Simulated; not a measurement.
# V2NF2 MXene bilayer (AA) in a perpendicular field

What dipole does a perpendicular field induce in the V2NF2 MXene bilayer (AA)? A positive field points along +c.

Method: plane-wave DFT, PBE-D3(BJ), built-in PAW.

Most raw output is cut from this account.

In doubt: warnings of the run leave room for a lower electronic state (step 2), so energies may not be the lowest and differences between runs may mislead.

## (1) Set-up

The cell holds 10 atoms: 4 F, 4 V and 2 N. Cell: a = 2.941 Å, b = 2.941 Å, c = 53.353 Å, α = 90.0°, β = 90.0°, γ = 120.0°. Regions: layer 1: V2NF2 MXene, 5 atoms (2 F, 2 V and 1 N); layer 2: V2NF2 MXene, 5 atoms (2 F, 2 V and 1 N). Vacuum lies along c.

## (2) Relaxing the slab

The starting cell is a guess, so the in-plane lattice and the atoms are relaxed first, with the slab cut off from its images along the normal.

input.yaml

```yaml
crystal:
  lattice:
    - [2.940652, 0.0, 0.0]
    - [-1.470326, 2.5466793357, 0.0]
    - [0.0, 0.0, 53.3534676311]
  atoms:
    - { symbol: F, position: [0.3333333333, 0.6666666667, 0.3954757008] }
    - { symbol: V, position: [0.6666666667, 0.3333333333, 0.4133389066], spin: 2.0 }
    - { symbol: "N", position: [0.0, 0.0, 0.4350863766] }
    - { symbol: V, position: [0.3333333333, 0.6666666667, 0.4568338465], spin: 2.0 }
    - { symbol: F, position: [0.6666666667, 0.3333333333, 0.4746970523] }
    - { symbol: F, position: [0.3333333333, 0.6666666667, 0.5253029477] }
    - { symbol: V, position: [0.6666666667, 0.3333333333, 0.5431661535], spin: -2.0 }
    - { symbol: "N", position: [0.0, 0.0, 0.5649136234] }
    - { symbol: V, position: [0.3333333333, 0.6666666667, 0.5866610934], spin: -2.0 }
    - { symbol: F, position: [0.6666666667, 0.3333333333, 0.6045242992] }
  periodic: [true, true, false]
magnetization:
  spin_polarized: true
kpoints:
  mp_grid: { grid: [12, 12, 1] }
hamiltonian:
  xc: pbe
  dispersion: d3bj
scf:
  occupations: { method: fermi_dirac, width: 0.05 }
  convergence: { dr2_threshold: 1.0e-09 }
relax:
  f_tol: 0.004
  max_steps: 90
  cell: {}
output:
  write_potential: true
  write_density: true
  volumetric_format: npy
```

On the command line:

```console
$ dft run input.yaml --threads 4 --pin off --max-ram 12288MiB --backend cpu --events-out ev --progress --plain --runs-dir out
```

Elapsed: 4.8 min, on 4 threads of Intel Xeon Platinum 8259CL at 2.50GHz (Skylake/Cascade Lake), shared host; peak memory 1.6 GiB; 19 min of CPU time.

Step by step:

```
step  energy less that of the first step (eV)  largest force component (eV/Å)  volume (Å³)
   1                                   0.0000                          4.7251       399.56
   2                                  -2.4422                          2.9629       401.41
   3                                  -3.4025                          0.3929       428.82
   4                                  -3.4481                          0.0408       422.37
   5                                  -3.4521                          0.0063       420.47
   6                                  -3.4521                          0.0005       420.52
  7*                                  -3.4853                          0.0006       420.52
   8                                  -3.4846                          0.0077       421.94
   9                                  -3.4845                          0.0011       422.12
 10*                                  -3.4860                          0.0011       422.12
```

Relaxation steps marked * repeat the geometry before them on a plane-wave basis chosen anew for their cell, so energy and pressure can jump there.

The run keeps the 6 symmetry operations that it works with, so distortions that break them were not tested.

```
cell as run  before  after  change
      a (Å)   2.941  3.023  +2.8 %
      b (Å)   2.941  3.023  +2.8 %
```

The atoms that moved most (Å, along periodic axes as changes of fractional coordinates times the final cell, across vacuum about the mean position):

```
atom     dx     dy      dz  length
  V9  0.000  0.000  -0.308   0.308
  V2  0.000  0.000   0.308   0.308
  F5  0.000  0.000   0.203   0.203
  F6  0.000  0.000  -0.203   0.203
  N8  0.000  0.000  -0.121   0.121
  N3  0.000  0.000   0.121   0.121
  V7  0.000  0.000   0.065   0.065
  V4  0.000  0.000  -0.065   0.065
```

Final coordinates:

```cif
data_structure
_symmetry_space_group_name_H-M 'P 1'
_symmetry_Int_Tables_number 1
_cell_length_a 3.0225
_cell_length_b 3.0225
_cell_length_c 53.3535
_cell_angle_alpha 90.000
_cell_angle_beta 90.000
_cell_angle_gamma 120.000
_cell_volume 422.12
loop_
_atom_site_label
_atom_site_type_symbol
_atom_site_fract_x
_atom_site_fract_y
_atom_site_fract_z
_atom_site_occupancy
F1 F 0.33333 0.66667 0.39599 1
V2 V 0.66667 0.33333 0.41912 1
N3 N 0.00000 0.00000 0.43735 1
V4 V 0.33333 0.66667 0.45561 1
F5 F 0.66667 0.33333 0.47851 1
F6 F 0.33333 0.66667 0.52149 1
V7 V 0.66667 0.33333 0.54439 1
N8 N 0.00000 0.00000 0.56265 1
V9 V 0.33333 0.66667 0.58088 1
F10 F 0.66667 0.33333 0.60401 1
```

This step gave:

* energy at zero smearing: -15661.0084 eV

Site moment by atom:

```
atom  site moment (μB)
  F1            -0.026
  V2            -0.934
  N3             0.000
  V4             0.940
  F5             0.026
  F6            -0.026
  V7            -0.940
  N8             0.000
  V9             0.934
 F10             0.026
```

The lattice constant a goes from 2.941 to 3.023 Å.

## (3) Atoms held, field 0

A sawtooth potential applies the field, turning back in the middle of the vacuum. With the dipole correction the typed value is the field outside the slab. The induced dipole is small, so the SCF threshold is tight.

The cell differs from the one that the last finished run ended in (c 53.353 → 29.099 Å).

input.yaml

```yaml
crystal:
  lattice:
    - [3.0225202034, 0.0, 0.0]
    - [-1.5112601017, 2.6175792796, 0.0]
    - [0.0, 0.0, 29.0989925698]
  atoms:
    - { symbol: F, position: [0.3333333333, 0.6666666667, 0.309289058], spin: -0.03 }
    - { symbol: V, position: [0.6666666667, 0.3333333333, 0.3517029948], spin: -0.93 }
    - { symbol: "N", position: [0.0, 0.0, 0.3851315452] }
    - { symbol: V, position: [0.3333333333, 0.6666666667, 0.4186057059], spin: 0.94 }
    - { symbol: F, position: [0.6666666667, 0.3333333333, 0.4605940268], spin: 0.03 }
    - { symbol: F, position: [0.3333333333, 0.6666666667, 0.5394059778], spin: -0.03 }
    - { symbol: V, position: [0.6666666667, 0.3333333333, 0.5813942961], spin: -0.94 }
    - { symbol: "N", position: [0.0, 0.0, 0.6148684548] }
    - { symbol: V, position: [0.3333333333, 0.6666666667, 0.6482970056], spin: 0.93 }
    - { symbol: F, position: [0.6666666667, 0.3333333333, 0.690710942], spin: 0.03 }
magnetization:
  spin_polarized: true
kpoints:
  mp_grid: { grid: [18, 18, 1] }
  band_path:
    path: [[0, 0, 0], [0.5, 0, 0], [0.33333333, 0.33333333, 0], [0, 0, 0]]
    npoints: 16
hamiltonian:
  xc: pbe
  dispersion: d3bj
scf:
  occupations: { method: fermi_dirac, width: 0.02585 }
  convergence: { dr2_threshold: 1.0e-10 }
efield:
  axis: 3
  dipole_correction: true
  ramp_position: 0.97
  ramp_width: 0.06
  amplitude: 0
output:
  dos: { projected: true, e_range: [-6, 5] }
  bader: true
  write_potential: true
  write_density: true
  volumetric_format: npy
  elf: true
```

The job ended after 83 s (4 threads; peak memory 1.4 GiB; 5.4 min of CPU time).

Numbers from this step:

```yaml
energy_at_zero_smearing: -15661.0066 eV
work_function_upper_face: 5.067 eV
dipole_along_the_normal: -2.62e-6 e·Å
```

Running mean over a fixed 2.8 Å (it still follows the layers) of the planar mean; the ramp of the sawtooth is left out. The electron's electrostatic potential energy less the Fermi level by z:

z (Å), electron's electrostatic potential energy less the Fermi level (eV) and a bar from the least value:
```
        4        5.1 ##############################
        5        5.1 ##############################
        6        5.1 ##############################
        7        4.9 ##############################
        8        1.6 ########################
        9       -3.8 ##############
       10       -9.7 ####
       11      -11.9 
       12      -11.0 ##
       13       -6.4 ##########
       14       -1.2 ###################
       15       -1.0 ###################
       16       -5.8 ###########
       17      -10.8 ##
       18      -12.0 
       19      -10.1 ###
       20       -4.4 #############
       21        1.2 #######################
       22        4.8 #############################
       23        5.1 ##############################
       24        5.1 ##############################
       25        5.1 ##############################
```

The density of states has structure finer than the step of the table below, so its rows give means over 0.25 eV, whole bins alone (the curve runs from -6 to 1.99 eV). Peaks (eV: height): total -5.700: 20.4, -5.260: 15.8, -0.270: 18.8, 0.120: 22.7, 1.170: 49.1, 1.720: 34.9, 1.940: 15.8; up = down -5.700: 10.2, -5.260: 7.88, -0.270: 9.42, 0.120: 11.4, 1.170: 24.6, 1.720: 17.5, 1.940: 7.91.

The density of states by energy, zero at the Fermi level; means over each step; values in states/eV a cell:

```
energy (eV)  total  up = down
      -5.75   14.1       7.03
      -5.50   8.38       4.19
      -5.25   10.9       5.45
      -5.00   6.26       3.13
      -4.75   1.40      0.702
      -4.50      0          0
      -4.25      0          0
      -4.00      0          0
      -3.75      0          0
      -3.50      0          0
      -3.25      0          0
      -3.00      0          0
      -2.75      0          0
      -2.50   1.57      0.787
      -2.25   2.65       1.32
      -2.00   3.16       1.58
      -1.75   5.01       2.50
      -1.50   2.94       1.47
      -1.25   2.91       1.45
      -1.00   4.06       2.03
      -0.75   3.24       1.62
      -0.50   2.98       1.49
      -0.25   8.14       4.07
       0.00   8.90       4.45
       0.25   2.77       1.39
       0.50      0          0
       0.75   3.43       1.72
       1.00   10.8       5.39
       1.25   26.3       13.2
       1.50   9.73       4.86
       1.75   12.6       6.29
```

Projected DOS per atom over height of the atomic layer and energy from the Fermi level. Layers: F V N V F F V N V F from below.

Ten even steps from '0' (0.00 states/eV) to '9' (4.24 states/eV), each cell a mean:
```
0505005050
0707007070
0909009090
0101001010
0000000000
0404004040
0203003020
0101001010
0202002020
0101001010
0202002020
0101001010
0000000000
0000000000
0000000000
0000000000
0000000000
0000000000
0000000000
2041111402
1040110401
2141221412
```
Columns: height of the atomic layer (Å) from 9 to 20.1 (not evenly spaced); rows upwards: energy from the Fermi level (eV) from -5.96 to 1.96.

Projected DOS per atom, spin up over height of the atomic layer and energy from the Fermi level. Layers: F V N V F F V N V F from below.

Ten even steps from '0' (0.00 states/eV) to '9' (2.61 states/eV), each cell a mean:
```
0602006030
0803008030
0906009060
0101001010
0000000000
0006000060
0004000030
0002000020
0002000020
0001000010
0102001020
0001000010
0000000000
0000000000
0000000000
0000000000
0000000000
0000000000
0000000000
1030110301
1030110301
2030120402
```
Columns: height of the atomic layer (Å) from 9 to 20.1 (not evenly spaced); rows upwards: energy from the Fermi level (eV) from -5.96 to 1.96.

Projected DOS per atom, spin down over height of the atomic layer and energy from the Fermi level. Layers: F V N V F F V N V F from below.

Ten even steps from '0' (0.00 states/eV) to '9' (2.61 states/eV), each cell a mean:
```
0306002060
0308003080
0609006090
0101001010
0000000000
0600006000
0300004000
0200002000
0200002000
0100001000
0201002010
0100001000
0000000000
0000000000
0000000000
0000000000
0000000000
0000000000
0000000000
1030110301
1030110301
2040210302
```
Columns: height of the atomic layer (Å) from 9 to 20.1 (not evenly spaced); rows upwards: energy from the Fermi level (eV) from -5.96 to 1.96.

Deep bands are left out, so band numbers here count from the lowest band kept and differ from the log's. The electronic bands at the labelled points (eV, zero at the Fermi level; # counts the bands kept):

```
  point  up #21  up #22  up #23  up #24  down #21  down #22  down #23  down #24
      Γ   -1.50   -1.50   -0.27   -0.24     -1.50     -1.50     -0.27     -0.24
halfway   -0.73   -0.72   -0.27   -0.25     -0.73     -0.72     -0.27     -0.25
      M    0.04    0.05    0.15    0.16      0.04      0.05      0.15      0.16
halfway   -0.27   -0.27   -0.09   -0.08     -0.27     -0.27     -0.09     -0.08
      K   -0.74   -0.73   -0.65   -0.62     -0.74     -0.73     -0.65     -0.62
halfway   -1.19   -1.18    0.02    0.02     -1.19     -1.18      0.02      0.02
      Γ   -1.50   -1.50   -0.27   -0.24     -1.50     -1.50     -0.27     -0.24
```

Spin density in the ca plane at fractional y = 0.333, with atoms of V and F within 0.2 Å of it.

Ten even steps from '0' (-1.3 e/Å³) to '9' (0.1 e/Å³), each cell a mean:
```
99999999999999999998878899999999999999878899
99999999999999999987536889999999999998635789
99999999999999999986204789999999999987402689
99999999999999999988647889999999999998745789
99999999999999999998888999999999999999888899
99999999999999999999999999999999999999999999
99999999999999999999999999999999999999999999
99999999999999999999989999999999999999989999
```
Columns run along c (16.0 Å, from fractional 0.09 to 0.64 of the cell), rows up along a (3.0 Å). Atoms in or near the plane, at fractional coordinates: V at (0.35, 0.67), F at (0.46, 0.67), V at (0.58, 0.67).

Valence density in the ca plane at fractional y = 0.333, with atoms of V and F within 0.2 Å of it. It is the smooth field of the valence electrons, not physical close to the nuclei.

Values in e/Å³, 5 rows by 16 columns, each cell a mean:
```
 2  2  0  1  2  0  0  3  1  0  2  1  0  0  0  0
 7  6  0  3  6  0  0 10  2  0  6  3  0  0  0  0
 2  2  0  1  2  0  0  3  1  0  2  1  0  0  0  0
 0  0  1  0  0  0  0  0  1  1  0  0  0  0  0  0
 0  0  1  0  0  0  0  0  1  1  0  0  0  0  0  0
```
Columns run along c (16.0 Å, from fractional 0.32 to 0.87 of the cell), rows up along a (3.0 Å). Atoms in or near the plane, at fractional coordinates: V at (0.35, 0.67), F at (0.46, 0.67), V at (0.58, 0.67), F at (0.69, 0.67).

Electrostatic potential energy in the ca plane at fractional y = 0.333, with atoms of V and F within 0.2 Å of it. With pseudopotentials it is smooth inside the atoms' cores, unlike the true potential.

Ten even steps from '0' (-30 eV) to '9' (8 eV), each cell a mean:
```
99999999999999999999874113677777679999986212
99999999999999999999860000478883006999872010
99999999999999999999850220378871003999861021
99999999999999999999861000578884006999873000
99999999999999999999875224777778789999986323
99999999999999999999988777775557899999988777
99999999999999999999988888764357899999988888
99999999999999999999987777776567899999988767
```
Columns run along c (16.0 Å, from fractional 0.06 to 0.61 of the cell; values clipped at the 3rd and 97th percentile), rows up along a (3.0 Å). Atoms in or near the plane, at fractional coordinates: V at (0.35, 0.67), F at (0.46, 0.67), V at (0.58, 0.67).

The work function of the upper face is 5.07 eV.

## (4) Single point, field 0.05 V/Å

input.yaml: that of step 3 with these lines changed.

```diff
@@ -34,6 +34,4 @@
   ramp_width: 0.06
-  amplitude: 0
+  amplitude: 0.05
 output:
-  dos: { projected: true, e_range: [-6, 5] }
-  bader: true
   write_potential: true
@@ -41,2 +39 @@
   volumetric_format: npy
-  elf: true
```

The job ended after 55 s (4 threads; peak memory 1.4 GiB).

The dipole is 0.0250 e·Å.

## (5) Atoms held, field -0.05 V/Å

input.yaml: that of step 4 with these lines changed.

```diff
@@ -34,3 +34,3 @@
   ramp_width: 0.06
-  amplitude: 0.05
+  amplitude: -0.05
 output:
```

It took 55 s on 4 threads; peak memory 1.4 GiB.

The dipole is -0.0250 e·Å.

## (6) Single point, field 0.1 V/Å

input.yaml: that of step 5 with these lines changed.

```diff
@@ -32,5 +32,5 @@
   dipole_correction: true
-  ramp_position: 0.97
-  ramp_width: 0.06
-  amplitude: -0.05
+  ramp_position: 0.9405
+  ramp_width: 0.1189
+  amplitude: 0.1
 output:
```

Wall time 58 s (4 threads); peak memory 1.4 GiB.

The dipole is 0.0500 e·Å.

## (7) Single point, field 0.2 V/Å

input.yaml: that of step 6 with these lines changed.

```diff
@@ -34,3 +34,3 @@
   ramp_width: 0.1189
-  amplitude: 0.1
+  amplitude: 0.2
 output:
```

Wall time 55 s (4 threads); peak memory 1.4 GiB; 3.6 min of CPU time.

The dipole is 0.0999 e·Å.

## (8) Single point, field 0.3 V/Å

input.yaml: that of step 7 with these lines changed.

```diff
@@ -32,6 +32,8 @@
   dipole_correction: true
-  ramp_position: 0.9405
-  ramp_width: 0.1189
-  amplitude: 0.2
+  ramp_position: 0.9381
+  ramp_width: 0.1238
+  amplitude: 0.3
 output:
+  dos: { projected: true, e_range: [-6, 5] }
+  bader: true
   write_potential: true
@@ -39 +41,2 @@
   volumetric_format: npy
+  elf: true
```

It took 84 s on 4 threads; peak memory 1.4 GiB.

The dipole is 0.150 e·Å.

[end of part 1 of 2]

[Logs are printed without paths, hosts, clocks, repeated set-up lines and the standing remarks that a program may print on its own settings, such as how far it seeks lower states.]

[Hosts, paths, dates, database ids (printed as entryN), source tags and the programs' standing remarks are cut or masked in the printed files.]

[Maps of the electrostatic potential energy from the program leave out the sawtooth potential of an applied field or a dipole correction, so their vacuum need not be flat; planar profiles and work functions include it.]
